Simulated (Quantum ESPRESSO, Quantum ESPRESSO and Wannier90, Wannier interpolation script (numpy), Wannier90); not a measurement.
## Berry curvature and Hall response of 1T MoFCl monolayer

Wanted: a Wannier model of 1T MoFCl monolayer with spin–orbit coupling, checked against the run, and its Hall response.

Program: Quantum ESPRESSO and Wannier90. Level of theory: PBE with U = 2 eV on Mo, plane waves, spinors with spin–orbit coupling; Wannier interpolation. Results are calculated unless marked as measured.

**1. Set-up**

The cell holds 3 atoms: 1 Mo, 1 F and 1 Cl. Cell: a = 3.204 Å, b = 3.204 Å, c = 15.620 Å, α = 90.0°, β = 90.0°, γ = 120.0°. own sheet built from covalent radii, 13 A of vacuum; start for a relaxation. Vacuum lies along c.

As a file:

```cif
data_structure
_symmetry_space_group_name_H-M 'P 1'
_symmetry_Int_Tables_number 1
_cell_length_a 3.2036
_cell_length_b 3.2036
_cell_length_c 15.6200
_cell_angle_alpha 90.000
_cell_angle_beta 90.000
_cell_angle_gamma 120.000
_cell_volume 138.83
loop_
_atom_site_label
_atom_site_type_symbol
_atom_site_fract_x
_atom_site_fract_y
_atom_site_fract_z
_atom_site_occupancy
Mo1 Mo 0.00000 0.00000 0.51644 1
F2 F 0.33333 0.66667 0.57563 1
Cl3 Cl 0.66667 0.33333 0.40793 1
```

 

**2. Coarse relaxation**

The built sheet is only a guess, so atoms and in-plane cell are relaxed first, cheaply: no spin–orbit coupling and a coarse mesh. The height of the cell is held.

File relax.in:

```
&control
  calculation = 'vc-relax', prefix = 'w', outdir = './tmp', pseudo_dir = './pseudo', forc_conv_thr = 2e-03, etot_conv_thr = 1e-5, nstep = 45
/
&system
  ibrav = 0, nat = 3, ntyp = 3
  ecutwfc = 76
  occupations = 'smearing', smearing = 'fd', degauss = 0.003675
  nspin = 2
  starting_magnetization(1) = 0.214
/
&electrons
  conv_thr = 1e-09, mixing_beta = 0.4, electron_maxstep = 100
/
&ions
/
&cell
  cell_dofree = '2Dxy', press_conv_thr = 2.0
/
CELL_PARAMETERS angstrom
 3.2036200000 0.0000000000 0.0000000000
 -1.6018100000 2.7744160000 0.0000000000
 0.0000000000 0.0000000000 15.6200000000
ATOMIC_SPECIES
 Mo 1.0 Mo.upf
 F 1.0 F.upf
 Cl 1.0 Cl.upf
ATOMIC_POSITIONS crystal
 Mo 0.0000000000 0.0000000000 0.5164421300
 F 0.3333333300 0.6666666700 0.5756303200
 Cl 0.6666666700 0.3333333300 0.4079275500
K_POINTS automatic
 6 6 1 0 0 0
HUBBARD ortho-atomic
 U Mo-4d 2.0
```

Command:

```bash
$ OMP_NUM_THREADS=1 mpirun -n 4 pw.x -nk 4 -in relax.in > relax.out
```

What it wrote:

```text
[excerpt: banner, timings and solver notes left out]
Program PWSCF v.7.5 starts
     bravais-lattice index     =            0
     lattice parameter (alat)  =       6.0540  a.u.
     unit-cell volume          =     936.8935 (a.u.)^3
     number of atoms/cell      =            3
     number of atomic types    =            3
     number of electrons       =        28.00
     number of Kohn-Sham states=           18
[...]
Called by h_psi:
                                        0.00s GPU  (    2504 calls)
     General routines
     Parallel routines
     Hubbard U routines
=------------------------------------------------------------------------------=
   JOB DONE.
=------------------------------------------------------------------------------=
=------------------------------------------------------------------------------=
   JOB DONE.
=------------------------------------------------------------------------------=
[key lines of the parts left out:]
!    total energy              =    -222.55011077 Ry
total magnetization       =     2.00 Bohr mag/cell
the Fermi energy is     1.0186 ev
convergence has been achieved in  16 iterations
```

Wall time 4.7 min (4 MPI ranks of Arm Neoverse V1, shared host); 19 min of CPU time.

Over 13 geometries the lattice constant goes from 3.204 to 3.348 Å and the thickness between the outer atoms from 2.62 to 2.70 Å; the total force ends at 0.0099 eV/Å.

**3. Relaxation**

A finer mesh and a tighter force limit carry the relaxation on; a new start also renews the basis for the changed cell.

File relax.in:

```
&control
  calculation = 'vc-relax', prefix = 'w', outdir = './tmp', pseudo_dir = './pseudo', forc_conv_thr = 4e-04, etot_conv_thr = 1e-5, nstep = 45
/
&system
  ibrav = 0, nat = 3, ntyp = 3
  ecutwfc = 76
  occupations = 'smearing', smearing = 'fd', degauss = 0.003675
  nspin = 2
  starting_magnetization(1) = 0.214
/
&electrons
  conv_thr = 1e-09, mixing_beta = 0.4, electron_maxstep = 100
/
&ions
/
&cell
  cell_dofree = '2Dxy', press_conv_thr = 0.5
/
CELL_PARAMETERS angstrom
 3.3479386064 0.0000000000 0.0000000000
 -1.6739693032 2.8993998834 0.0000000000
 0.0000000000 0.0000000000 15.6200000000
ATOMIC_SPECIES
 Mo 1.0 Mo.upf
 F 1.0 F.upf
 Cl 1.0 Cl.upf
ATOMIC_POSITIONS crystal
 Mo -0.0000000000 -0.0000000000 0.5081398179
 F 0.3333333333 0.6666666667 0.5822652921
 Cl 0.6666666667 0.3333333333 0.4095948900
K_POINTS automatic
 8 8 1 0 0 0
HUBBARD ortho-atomic
 U Mo-4d 2.0
```

What it wrote:

```text
[excerpt: banner, timings and solver notes left out]
[banner, memory and clock lines left out]
     bravais-lattice index     =            0
     lattice parameter (alat)  =       6.3267  a.u.
     unit-cell volume          =    1023.2064 (a.u.)^3
     number of atoms/cell      =            3
     number of atomic types    =            3
     number of electrons       =        28.00
[...]
total   stress  (Ry/bohr**3)                   (kbar)     P=       -0.21
   0.00000083   0.00000000   0.00000000            0.12        0.00        0.00
  -0.00000000   0.00000083   0.00000000           -0.00        0.12        0.00
   0.00000000   0.00000000  -0.00000591            0.00        0.00       -0.87
     XML data file, charge density, pseudopotentials, collected wavefunctions
                                        0.00s GPU  (    2413 calls)
     Hubbard U routines
     Hubbard U routines
[key lines of the parts left out:]
!    total energy              =    -222.54982835 Ry
total magnetization       =     2.00 Bohr mag/cell
the Fermi energy is     0.8353 ev
convergence has been achieved in  16 iterations
```

Run time: 4.7 min. Hardware: 4 MPI ranks.

Over 11 geometries the lattice constant goes from 3.348 to 3.378 Å and the thickness between the outer atoms from 2.70 to 2.66 Å; the total force ends at 0.013 eV/Å.

**4. The state with spin–orbit coupling**

Without spin–orbit coupling the anomalous Hall conductivity of a collinear magnet vanishes, so the run uses two-component states. It also sets the energy scale for the windows of the Wannier step. With the coupling on, the direction of the moments lowers the symmetry and decides which components may be finite.

Starting order: parallel moments, majority spin along (0.00, 0.00, 1.00).

File scf.in:

```
&control
  calculation = 'scf', prefix = 'w', outdir = './tmp', pseudo_dir = './pseudo'
/
&system
  ibrav = 0, nat = 3, ntyp = 3
  ecutwfc = 71
  occupations = 'smearing', smearing = 'fd', degauss = 0.003675
  nbnd = 39
  noncolin = .true., lspinorb = .true.
  starting_magnetization(1) = 0.214, angle1(1) = 0.0000, angle2(1) = 0.0000
/
&electrons
  conv_thr = 1e-09, mixing_beta = 0.4, mixing_mode = 'plain', electron_maxstep = 100
/
CELL_PARAMETERS angstrom
 3.37795127 0.00000000 0.00000000
 -1.68897563 2.92539161 0.00000000
 0.00000000 0.00000000 15.62000000
ATOMIC_SPECIES
 Mo 1.0 Mo.upf
 F 1.0 F.upf
 Cl 1.0 Cl.upf
ATOMIC_POSITIONS crystal
 Mo 0.00000000 0.00000000 0.50807699
 F 0.33333333 0.66666667 0.58102464
 Cl 0.66666667 0.33333333 0.41089838
K_POINTS automatic
 7 7 1 0 0 0
HUBBARD ortho-atomic
 U Mo-4d 2.0
```

Command:

```bash
$ OMP_NUM_THREADS=1 mpirun -n 4 pw.x -nk 4 -in scf.in > scf.out
```

What it wrote:

```text
[excerpt: banner, timings and solver notes left out]
[banner, memory and clock lines left out]
     bravais-lattice index     =            0
     lattice parameter (alat)  =       6.3834  a.u.
     unit-cell volume          =    1041.6337 (a.u.)^3
     number of atoms/cell      =            3
     number of atomic types    =            3
     number of electrons       =        28.00
     number of Kohn-Sham states=           39
     kinetic-energy cutoff     =      71.0000  Ry
     charge density cutoff     =     284.0000  Ry
     scf convergence threshold =      1.0E-09
     mixing beta               =       0.4000
     number of iterations used =            8  plain     mixing
     Exchange-correlation= PBE
                           (   1   4   3   4   0   0   0)
     Noncollinear calculation with spin-orbit
     Hubbard projectors: ortho-atomic
     Hubbard parameters of DFT+U (Dudarev formulation) in eV:
     U(Mo-4d) =  2.0000
     Internal variables: lda_plus_u =T, lda_plus_u_kind = 0
     Internal variables: orbital_resolved =F, hub_pot_fix =F, apply_U = F
     celldm(1)=   6.383403  celldm(2)=   0.000000  celldm(3)=   0.000000
     celldm(4)=   0.000000  celldm(5)=   0.000000  celldm(6)=   0.000000
     crystal axes: (cart. coord. in units of alat)
               a(1) = (   1.000000   0.000000   0.000000 )
               a(2) = (  -0.500000   0.866025   0.000000 )
               a(3) = (   0.000000   0.000000   4.624105 )
     reciprocal axes: (cart. coord. in units 2 pi/alat)
               b(1) = (  1.000000  0.577350 -0.000000 )
               b(2) = (  0.000000  1.154701  0.000000 )
               b(3) = (  0.000000 -0.000000  0.216258 )
     PseudoPot. # 1 for Mo read from file:
     ./pseudo/Mo.upf
     Pseudo is Norm-conserving + core correction, Zval = 14.0
     Generated using ONCVPSP code by D. R. Hamann
     PseudoPot. # 2 for F  read from file:
     ./pseudo/F.upf
     Pseudo is Norm-conserving + core correction, Zval =  7.0
     Generated using ONCVPSP code by D. R. Hamann
     PseudoPot. # 3 for Cl read from file:
     ./pseudo/Cl.upf
     Pseudo is Norm-conserving + core correction, Zval =  7.0
     Generated using ONCVPSP code by D. R. Hamann
     atomic species   valence    mass     pseudopotential
     Mo               14.00     1.00000     Mo( 1.00)
     F                 7.00     1.00000     F ( 1.00)
[... cut ...]
          k =-0.1429 0.2474 0.0000 ( 10571 PWs)   bands (ev):
   -61.3464 -60.1490 -36.8382 -36.6528 -34.6498 -34.2021 -33.8024 -33.4224
   -24.3208 -24.2450 -16.9790 -16.9343  -6.8847  -6.6742  -6.5781  -6.3286
    -6.2846  -6.1958  -5.7765  -5.5090  -4.8369  -4.7894  -4.7114  -4.4663
    -1.6555  -1.3768  -0.6788   0.2857   1.2784   1.9378   2.2085   2.2411
     2.6973   2.9486   3.8935   4.3550   5.2766   5.3749   5.7602
          k =-0.1429 0.4124 0.0000 ( 10513 PWs)   bands (ev):
   -61.3404 -60.1419 -36.8751 -36.6570 -34.7042 -34.2281 -33.7936 -33.4855
   -24.2807 -24.1999 -16.7411 -16.7068  -7.0765  -6.7488  -6.6195  -6.3967
    -6.2950  -6.1725  -6.0266  -5.7044  -5.1989  -5.0495  -5.0049  -4.8024
    -1.8815  -0.9834  -0.2646   0.2923   1.6071   2.1323   2.5645   2.7282
     2.9154   3.3479   5.1464   5.6187   6.2802   6.4119   6.9627
          k =-0.1429 0.5774 0.0000 ( 10476 PWs)   bands (ev):
   -61.3383 -60.1383 -36.8915 -36.6592 -34.7281 -34.2395 -33.7894 -33.5132
   -24.2638 -24.1814 -16.6259 -16.6001  -7.3891  -7.0083  -6.5724  -6.4093
    -6.1770  -6.0682  -5.9916  -5.7144  -5.3216  -5.1720  -5.1535  -4.9436
    -1.9985  -0.6516  -0.2373   0.2254   2.0601   2.2182   2.6991   2.9890
     3.0034   3.7414   5.7129   6.1345   6.3709   6.7891   7.8737
          k =-0.2857 0.4949 0.0000 ( 10496 PWs)   bands (ev):
   -61.3368 -60.1382 -36.8963 -36.6584 -34.7326 -34.2356 -33.7901 -33.5293
   -24.2612 -24.1717 -16.5976 -16.5763  -6.9277  -6.7693  -6.6780  -6.4573
    -6.3751  -6.2220  -5.8167  -5.7001  -5.6660  -5.4360  -5.2804  -5.1044
    -1.4392  -1.0760  -0.3272   0.8427   1.5530   1.9883   2.5645   2.7366
     3.1356   3.8792   6.2788   6.7824   7.3066   7.6138   7.8882
     the Fermi energy is     1.0455 ev
!    total energy              =    -222.53905448 Ry
     estimated scf accuracy    <          6.2E-10 Ry
     smearing contrib. (-TS)   =      -0.00004310 Ry
     internal energy E=F+TS    =    -222.53901138 Ry
     The total energy is F=E-TS. E is the sum of the following terms:
     one-electron contribution =    -869.36324208 Ry
     hartree contribution      =     437.72966000 Ry
     xc contribution           =     -40.67821214 Ry
     ewald contribution        =     249.68993798 Ry
     Hubbard energy            =       0.08284487 Ry
     total magnetization       =    -0.00    -0.00     2.00 Bohr mag/cell
     absolute magnetization    =     2.03 Bohr mag/cell
     convergence has been achieved in  21 iterations
     XML data file, charge density, pseudopotentials, collected wavefunctions
                                        0.00s GPU  (     308 calls)
     Hubbard U routines
Note: The following floating-point exceptions are signalling: IEEE_UNDERFLOW_FLAG
Note: The following floating-point exceptions are signalling: IEEE_UNDERFLOW_FLAG
Note: The following floating-point exceptions are signalling: IEEE_UNDERFLOW_FLAG
Note: The following floating-point exceptions are signalling: IEEE_UNDERFLOW_FLAG
Note: The following floating-point exceptions are signalling: IEEE_UNDERFLOW_FLAG
Note: The following floating-point exceptions are signalling: IEEE_UNDERFLOW_FLAG
Note: The following floating-point exceptions are signalling: IEEE_UNDERFLOW_FLAG
```

Elapsed: 1.8 min, on 4 MPI ranks.

This step gave:

| Property | Result |
| --- | --- |
| Fermi energy | 1.046 eV |
| magnetization | 0, 0, 2 μB |
| absolute magnetization | 2.03 μB |

Spin moment in the sphere by atom:

```csv
atom,x (μB),y (μB),z (μB),size
Mo1,0.00,0.00,1.31,1.31
F2,0.00,0.00,0.03,0.03
Cl3,0.00,0.00,0.02,0.02
```

The run ends ferromagnetic, in the typed pattern.

**5. States along a path**

A path that lies mostly off the mesh serves as the test of the interpolation.

File bands.in:

```
&control
  calculation = 'bands', prefix = 'w', outdir = './tmp', pseudo_dir = './pseudo', verbosity = 'low'
/
&system
  ibrav = 0, nat = 3, ntyp = 3
  ecutwfc = 71
  occupations = 'smearing', smearing = 'fd', degauss = 0.003675
  nbnd = 39
  noncolin = .true., lspinorb = .true.
  starting_magnetization(1) = 0.214, angle1(1) = 0.0000, angle2(1) = 0.0000
/
&electrons
  conv_thr = 1e-09, mixing_beta = 0.4, mixing_mode = 'plain', electron_maxstep = 100, diago_full_acc = .true.
/
CELL_PARAMETERS angstrom
 3.37795127 0.00000000 0.00000000
 -1.68897563 2.92539161 0.00000000
 0.00000000 0.00000000 15.62000000
ATOMIC_SPECIES
 Mo 1.0 Mo.upf
 F 1.0 F.upf
 Cl 1.0 Cl.upf
ATOMIC_POSITIONS crystal
 Mo 0.00000000 0.00000000 0.50807699
 F 0.33333333 0.66666667 0.58102464
 Cl 0.66666667 0.33333333 0.41089838
K_POINTS crystal_b
4
 0.00000000 0.00000000 0.00000000 10
 0.50000000 0.00000000 0.00000000 10
 0.33333333 0.33333333 0.00000000 10
 0.00000000 0.00000000 0.00000000 10
HUBBARD ortho-atomic
 U Mo-4d 2.0
```

Command:

```bash
$ OMP_NUM_THREADS=1 mpirun -n 4 pw.x -nk 4 -in bands.in > bands.out
```

What it wrote:

```text
[excerpt: banner, timings and solver notes left out]
[banner, memory and clock lines left out]
     bravais-lattice index     =            0
     lattice parameter (alat)  =       6.3834  a.u.
     unit-cell volume          =    1041.6337 (a.u.)^3
     number of atoms/cell      =            3
     number of atomic types    =            3
     number of electrons       =        28.00
     number of Kohn-Sham states=           39
     kinetic-energy cutoff     =      71.0000  Ry
     charge density cutoff     =     284.0000  Ry
     Exchange-correlation= PBE
[...]
2.3332   2.7126   2.9169   2.9818   4.2209   4.3035   4.6811
          k = 0.0000 0.0000 0.0000 ( 10633 PWs)   bands (ev):
   -61.3565 -60.1565 -36.7913 -36.6483 -34.5756 -34.1666 -33.8129 -33.3405
   -24.3800 -24.3107 -17.2552 -17.2079  -7.3552  -6.7088  -6.4455  -6.4408
    -6.2315  -6.2292  -5.1012  -5.0270  -4.1113  -4.0422  -4.0107  -3.9314
    -1.5739  -1.5730  -1.4709   0.1104   1.2876   1.4897   2.1157   2.2442
     2.2488   2.6393   2.9444   2.9750   4.1283   4.2054   4.6083
     XML data file, pseudopotentials, collected wavefunctions
                                        0.00s GPU  (     468 calls)
     Hubbard U routines
     Hubbard U routines
```

The job ended after 2.2 min (4 MPI ranks).

**6. States on the Wannier mesh**

This interface needs every point of a uniform mesh, without symmetry, and many empty states for the outer window.

File nscf.in:

```
&control
  calculation = 'nscf', prefix = 'w', outdir = './tmp', pseudo_dir = './pseudo', verbosity = 'low'
/
&system
  ibrav = 0, nat = 3, ntyp = 3
  ecutwfc = 71
  occupations = 'smearing', smearing = 'fd', degauss = 0.003675
  nbnd = 102
  noncolin = .true., lspinorb = .true.
  starting_magnetization(1) = 0.214, angle1(1) = 0.0000, angle2(1) = 0.0000
  nosym = .true., noinv = .true.
/
&electrons
  conv_thr = 1e-09, mixing_beta = 0.4, mixing_mode = 'plain', electron_maxstep = 100, diago_full_acc = .true.
/
CELL_PARAMETERS angstrom
 3.37795127 0.00000000 0.00000000
 -1.68897563 2.92539161 0.00000000
 0.00000000 0.00000000 15.62000000
ATOMIC_SPECIES
 Mo 1.0 Mo.upf
 F 1.0 F.upf
 Cl 1.0 Cl.upf
ATOMIC_POSITIONS crystal
 Mo 0.00000000 0.00000000 0.50807699
 F 0.33333333 0.66666667 0.58102464
 Cl 0.66666667 0.33333333 0.41089838
K_POINTS crystal
25
 0.0000000000 0.0000000000 0.0000000000 0.04000000
 0.0000000000 0.2000000000 0.0000000000 0.04000000
 0.0000000000 0.4000000000 0.0000000000 0.04000000
 ... (the rest of the uniform mesh)
HUBBARD ortho-atomic
 U Mo-4d 2.0
```

Command:

```bash
$ OMP_NUM_THREADS=1 mpirun -n 4 pw.x -nk 4 -in nscf.in > nscf.out
```

What it wrote:

```text
[excerpt: banner, timings and solver notes left out]
[banner, memory and clock lines left out]
     bravais-lattice index     =            0
     lattice parameter (alat)  =       6.3834  a.u.
     unit-cell volume          =    1041.6337 (a.u.)^3
     number of atoms/cell      =            3
     number of atomic types    =            3
     number of electrons       =        28.00
     number of Kohn-Sham states=          102
     kinetic-energy cutoff     =      71.0000  Ry
     charge density cutoff     =     284.0000  Ry
[...]
13.8490  13.9340  14.3813  14.4852  14.7554  14.8119  15.3175  15.4957
    15.9193  16.0480  16.3636  16.4508  16.8828  16.9199  16.9867  17.0528
    17.6154  17.8202  18.4446  18.6681  18.8869  19.0759  19.3268  19.5330
    19.7554  19.9987  20.2598  20.3918  20.4827  20.7835  21.8821  22.0493
    22.1816  22.3745  22.4463  22.6686  22.6925  22.9084
     the Fermi energy is     0.9160 ev
     (compare with:     1.0455 eV, computed in scf)
     XML data file, pseudopotentials, collected wavefunctions
                                        0.00s GPU  (     511 calls)
     Hubbard U routines
     Hubbard U routines
```

It took 6.9 min on 4 MPI ranks; 27 min of CPU time.

**7. The interface to Wannier90**

Overlaps between neighbouring points give spreads and the position operator; the spin matrices serve the spin current.

File pw2wan.in:

```
&inputpp
  outdir = './tmp', prefix = 'w', seedname = 'w'
  write_mmn = .true., write_amn = .true., write_spn = .true., spn_formatted = .true.
/
```

Command:

```bash
$ OMP_NUM_THREADS=1 mpirun -n 4 pw2wannier90.x -in pw2wan.in > pw2wannier90.out
```

What it wrote:

```text
[excerpt: banner, timings and solver notes left out]
[banner, memory and clock lines left out]
     Reading nscf_save data
     ./tmp/w.save/
     IMPORTANT: XC functional enforced from input :
     Exchange-correlation= PBE
                           (   1   4   3   4   0   0   0)
     Any further DFT definition will be discarded
     Please, verify this is what you really want
     Reading collected, re-writing distributed wavefunctions
      Spin CASE ( non-collinear )
  Wannier mode is: standalone
  -----------------
  *** Reading nnkp
  -----------------
[...]
0.000000    0.000000    2.349415  2  1  1    1.000000
[... cut ...]
  *** Compute  A projections
  Number of local k points =       25
  AMN calculated
  ---------------
  *** Compute  M
  ---------------
  Number of local k points =       25
  MMN calculated
  ------------------
  *** Compute  Spin
  ------------------
  Number of local k points =       25
  SPIN calculated
  *** Orbital terms are not computed
  *** SHC terms are not computed
  ----------------
  *** Write bands
  ----------------
  *** Plot info is not printed
  *** Parity info is not printed
  ------------
  *** Stop pp
  ------------
     Internal routines:
     Internal routines:
```

The job ended after 49 s (4 MPI ranks).

(Continued in part 2 of 3.)

[Logs and program files are shortened in this print: banners, set-up blocks, solver, clock and traceback lines can be left out without a mark of their own.]

[Logs are printed without paths, hosts, clocks, repeated set-up lines and the standing remarks that a program may print on its own settings, such as how far it seeks lower states.]

[Hosts, paths, dates, database ids (printed as entryN), source tags and the programs' standing remarks are cut or masked in the printed files.]

[Where a cell is said to come from a database of computed structures, the database is the Materials Project.]

[Lattice constants of own cells that a recipe calls measured were typed without a cited source.]
